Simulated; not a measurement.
# What other settings do to the phonons of RbNbS3 (model cell, started as cubic perovskite with Nb in the octahedra), part 2 of 2

Aim: a phonon run on RbNbS3 (model cell, started as cubic perovskite with Nb in the octahedra) at the usual settings, then tests of other inputs against it.

DFT PBE, scalar-relativistic, plane waves, PAW; PAW set soft_1.

So far, highest frequency on the path or at a solved wavevector (cm⁻¹): step 3 (the dispersion) 440.

The structure was built from a prototype and need not be the compound's stable phase.

**4. Test: one atom moved**

The change under test: one atom moved. Away from rest the second derivatives are not those of a minimum. Against the base run the input also has no q mesh and a cap on SCF iterations.

input.yaml reads:

```yaml
crystal:
  lattice:
    - [4.9016615543, 0.0, 0.0]
    - [0.0, 4.9016615543, 0.0]
    - [0.0, 0.0, 4.9016615543]
  atoms:
    - { symbol: Rb, position: [0.0163209963, 0.0, 0.0] }
    - { symbol: Nb, position: [0.5, 0.5, 0.5] }
    - { symbol: S, position: [0.5, 0.5, 0.0] }
    - { symbol: S, position: [0.5, 0.0, 0.5] }
    - { symbol: S, position: [0.0, 0.5, 0.5] }
kpoints:
  mp_grid: { grid: [8, 8, 8] }
hamiltonian:
  xc: pbe
  pseudopotentials: { kind: paw, paw: { folder: soft_1 } }
scf:
  occupations: { method: methfessel_paxton, width: 0.2 }
  max_iter: 60
output:
  eigenvalues: true
phonons:
  method: dfpt
```

On the command line:

```
$ dft run input.yaml --threads 4 --pin off --max-ram 16384MiB --backend cpu --events-out ev --progress --plain --runs-dir out
```

Numbers of over 12 decimals in the logs are rounded to 6 here.

What it wrote:

```text
[...]
Crystal: 5 atoms, lattice volume = 117.769 Å³
Basis set: ecut = 420 eV, 2325 PW (Γ), exchange–correlation on 72×72×72 points (8 copies of the dense FFT grid, shifted against one another)
Bands: 25, of which v1, the nominal top of the filled ones, is band 20 counted from 1 (19 counted from 0)
Symmetry: 8 space group operations
k-points: 125 of 512 (irreducible under 4 space group operations, time reversal used)
[...]
SCF iter   1: F=—  HF=-10532.552451 eV  |F-HF|=—  |Δ(HF+E_count)|=         —  Δρ=5.74e-2  dr2=8.57e0  ethr=3.10e-3  ⟨swp⟩=6.6  Hψ=16303  notcnv=0
[...]
SCF iter  14: F=-10530.657632 eV  HF=-10530.657632 eV  |F-HF|=1.82e-12  |Δ(HF+E_count)|=  4.37e-11  S|Δr|=    0.00e0  Δρ=4.26e-8  dr2=4.38e-12  ethr=1.00e-12  ⟨swp⟩=15.5  Hψ=23517  notcnv=0
SCF 1 converged in 14 iterations: F = -10530.657632 eV  dr2 = 4.38e-12
[...]
SCF converged after 14 iterations
[...]
Free energy (F): -10530.657632 eV
[...]
Internal energy: -10530.655682 eV  (E = F + TS)
E sigma→0 (E₀):  -10530.657145 eV
Entropy (-TS):   -0.001951 eV (-0.390 meV/atom)
Fermi energy:    6.971814 eV
[...]
--- Band table (eV; the first three rows and the last of 125) ---
  k-point 0: bands = [... 16 lower, 5.8180, 6.3260, 6.3272, 6.3272, 6.5198, 6.5203, 6.5203, 8.2857, ... 6 higher]
  k-point 1: bands = [... 16 lower, 5.7346, 5.9906, 6.2778, 6.2780, 6.3359, 7.0878, 7.0884, 8.2941, ... 6 higher]
  k-point 2: bands = [... 16 lower, 5.2965, 5.5498, 6.2331, 6.2331, 6.3557, 7.8933, 7.8938, 8.3096, ... 6 higher]
  k-point 124: bands = [... 16 lower, 3.1098, 7.0804, 7.0822, 7.0822, 9.2912, 9.2912, 9.2922, 11.8790, ... 6 higher]
[...]
ASR residual: 7.838e-5 → 0.000e0 eV/Å²; symmetrization residual: 2.517e-6 eV/Å²
  ASR residual per site (eV/Å²): 6.52e-6 7.84e-5 2.04e-5 2.04e-5 1.71e-5
[...]
```

It took 1.9 min on 4 threads of Arm Neoverse V2, shared host; peak memory 1.5 GiB.

The run finished. A setting was moved off its sound value on purpose, so it serves as a test and not as the result.

The fault put into the input: an atom off its rest position.

**5. Test: a typed displacement of 0.002 Å**

The change under test: a typed displacement of 0.002 Å. A short step drowns in force noise and a long one picks up anharmonic terms. Against the base run the input also has finite displacements, to which this key belongs, in place of linear response, in the unit cell.

input.yaml, the sections that differ from step 4:

```yaml
crystal:
  lattice:
    - [4.9016615543, 0.0, 0.0]
    - [0.0, 4.9016615543, 0.0]
    - [0.0, 0.0, 4.9016615543]
  atoms:
    - { symbol: Rb, position: [0.0, 0.0, 0.0] }
    - { symbol: Nb, position: [0.5, 0.5, 0.5] }
    - { symbol: S, position: [0.5, 0.5, 0.0] }
    - { symbol: S, position: [0.5, 0.0, 0.5] }
    - { symbol: S, position: [0.0, 0.5, 0.5] }
scf:
  occupations: { method: methfessel_paxton, width: 0.2 }
phonons:
  method: fd
  supercell: [1, 1, 1]
  amplitude: 0.002
# kpoints, hamiltonian, output: as in step 4
```

What it wrote:

```text
[...]
Crystal: 5 atoms, lattice volume = 117.769 Å³
Basis set: ecut = 420 eV, 2325 PW (Γ), exchange–correlation on 72×72×72 points (8 copies of the dense FFT grid, shifted against one another)
Bands: 25, of which v1, the nominal top of the filled ones, is band 20 counted from 1 (19 counted from 0)
Symmetry: 48 space group operations
k-points: 35 of 512
[...]
SCF iter   1: F=—  HF=-10532.555673 eV  |F-HF|=—  |Δ(HF+E_count)|=         —  Δρ=5.74e-2  dr2=8.56e0  ethr=3.10e-3  ⟨swp⟩=6.5  Hψ=4536  notcnv=0
[...]
SCF iter  13: F=-10530.663298 eV  HF=-10530.663298 eV  |F-HF|=1.82e-11  |Δ(HF+E_count)|=  1.00e-10  S|Δr|=    0.00e0  Δρ=1.74e-7  dr2=2.14e-11  ethr=1.00e-12  ⟨swp⟩=9.0  Hψ=4123  notcnv=0
SCF 1 converged in 13 iterations: F = -10530.663298 eV  dr2 = 2.14e-11
[...]
Symmetry: 6 space group operations
k-points: 65 of 512 (time reversal used)
[...]
SCF iter   7: F=-10530.663295 eV  HF=-10530.663295 eV  |F-HF|=1.82e-12  |Δ(HF+E_count)|=  6.18e-11  S|Δr|=    0.00e0  Δρ=4.28e-8  dr2=1.83e-12  ethr=1.00e-12  ⟨swp⟩=7.0  Hψ=8135  notcnv=0
SCF 2 converged in 7 iterations: F = -10530.663295 eV  dr2 = 1.83e-12
[...]
SCF iter   8: F=-10530.663299 eV  HF=-10530.663299 eV  |F-HF|=1.82e-12  |Δ(HF+E_count)|=  3.64e-12  S|Δr|=    0.00e0  Δρ=1.86e-8  dr2=5.15e-13  ethr=1.00e-12  ⟨swp⟩=6.0  Hψ=7309  notcnv=0
SCF 3 converged in 8 iterations: F = -10530.663299 eV  dr2 = 5.15e-13
Symmetry: 2 space group operations
k-points: 150 of 512 (time reversal used)
[...]
SCF iter   7: F=-10530.663290 eV  HF=-10530.663290 eV  |F-HF|=1.82e-12  |Δ(HF+E_count)|=  3.64e-12  S|Δr|=    0.00e0  Δρ=3.30e-8  dr2=1.78e-12  ethr=1.00e-12  ⟨swp⟩=6.0  Hψ=19973  notcnv=0
SCF 4 converged in 7 iterations: F = -10530.663290 eV  dr2 = 1.78e-12
SCF converged after 13 iterations
[...]
Free energy (F): -10530.663298 eV
[...]
Internal energy: -10530.661311 eV  (E = F + TS)
E sigma→0 (E₀):  -10530.662801 eV
Entropy (-TS):   -0.001987 eV (-0.397 meV/atom)
Fermi energy:    6.973216 eV
[...]
--- Band table (eV; the first three rows and the last of 35) ---
  k-point 0: bands = [... 16 lower, 5.8205, 6.3276, 6.3276, 6.3276, 6.5210, 6.5210, 6.5210, 8.2866, ... 1 higher]
  k-point 1: bands = [... 16 lower, 5.7366, 5.9912, 6.2794, 6.2794, 6.3359, 7.0893, 7.0893, 8.2946, ... 1 higher]
  k-point 2: bands = [... 16 lower, 5.2969, 5.5499, 6.2339, 6.2339, 6.3563, 7.8950, 7.8950, 8.3103, ... 1 higher]
  k-point 34: bands = [... 16 lower, 3.1086, 7.0838, 7.0838, 7.0838, 9.2923, 9.2923, 9.2923, 11.8792, ... 1 higher]
--- Phonons: 3 displaced members + reference (amplitude 0.002 Å, Σ member SCF iterations 22) ---
  symmetry images taken by strict's conditions (phonons.symmetry_images: auto; settled by no image being taken that strict refuses)
  ASR residual: 4.512e-4 → 0.000e0 eV/Å²; symmetrization residual: 1.295e-4 eV/Å²
  largest component of a force at the reference: 8.4e-30 eV/Å
  ASR residual per site (eV/Å²): 4.30e-4 4.93e-6 4.51e-4 4.51e-4 4.51e-4
[...]
```

Run time: 25 s. Hardware: 4 threads; peak memory 0.65 GiB.

Numbers from this step:

| Quantity | Value |
| --- | --- |
| sum-rule residual before enforcement | 4.51e-4 eV/Å² |
| lowest optical zone-centre mode | -58.9 cm⁻¹ |

Patterns of degenerate modes are one choice out of their space. The modes at Γ (shares of kinetic energy by element, %) (negative means imaginary):

```tsv
mode	frequency (cm⁻¹)	symmetry	Rb %	Nb %	S %
1	-58.9	T1u	6	63	31
2	-58.9	T1u	6	63	31
3	-58.9	T1u	6	63	31
4	0.0	acoustic	31	34	35
5	0.0	acoustic	31	34	35
6	0.0	acoustic	31	34	35
7	95.5	T1u	63	3	34
8	95.5	T1u	63	3	34
9	95.5	T1u	63	3	34
10	141.5	T2u	0	0	100
11	141.5	T2u	0	0	100
12	141.5	T2u	0	0	100
13	285.0	T1u	0	0	100
14	285.0	T1u	0	0	100
15	285.0	T1u	0	0	100
```

With finite displacements and a typed displacement of 0.002 Å in place of linear response, the modes at Γ move by less than 0.1 cm⁻¹.

**6. Summary of results**

```yaml
highest_optical_mode_at_the_zone_centre_no_lo_to_term_base: 285 cm⁻¹
lowest_optical_zone_centre_mode_base: -58.9 cm⁻¹
highest_optical_mode_at_the_zone_centre_no_lo_to_term_a_typed_displacement_of_0p002_a: 285 cm⁻¹
lowest_optical_zone_centre_mode_a_typed_displacement_of_0p002_a: -58.9 cm⁻¹
```

With one atom moved the modes at Γ move by up to 0.7 cm⁻¹, so here the doubtful setting does no harm at these points. With finite displacements and a typed displacement of 0.002 Å in place of linear response, the modes at Γ move by less than 0.1 cm⁻¹. The base run itself has imaginary modes: it ran to its end, but the structure is not a minimum. With no gap, or one that is small against the smearing, the frequencies hang on the k mesh and the smearing, most of all near Kohn anomalies. A phonon run warned that its eigensolver left some bands unconverged in a pass. The starting cell was built on a prototype and not taken from a measurement, so the phase need not exist. These are harmonic frequencies at zero temperature: anharmonic shifts, linewidths and thermal expansion are left out.

[Logs are printed without paths, hosts, clocks, repeated set-up lines and the standing remarks that a program may print on its own settings, such as how far it seeks lower states.]

[Hosts, paths, dates, database ids (printed as entryN), source tags and the programs' standing remarks are cut or masked in the printed files.]
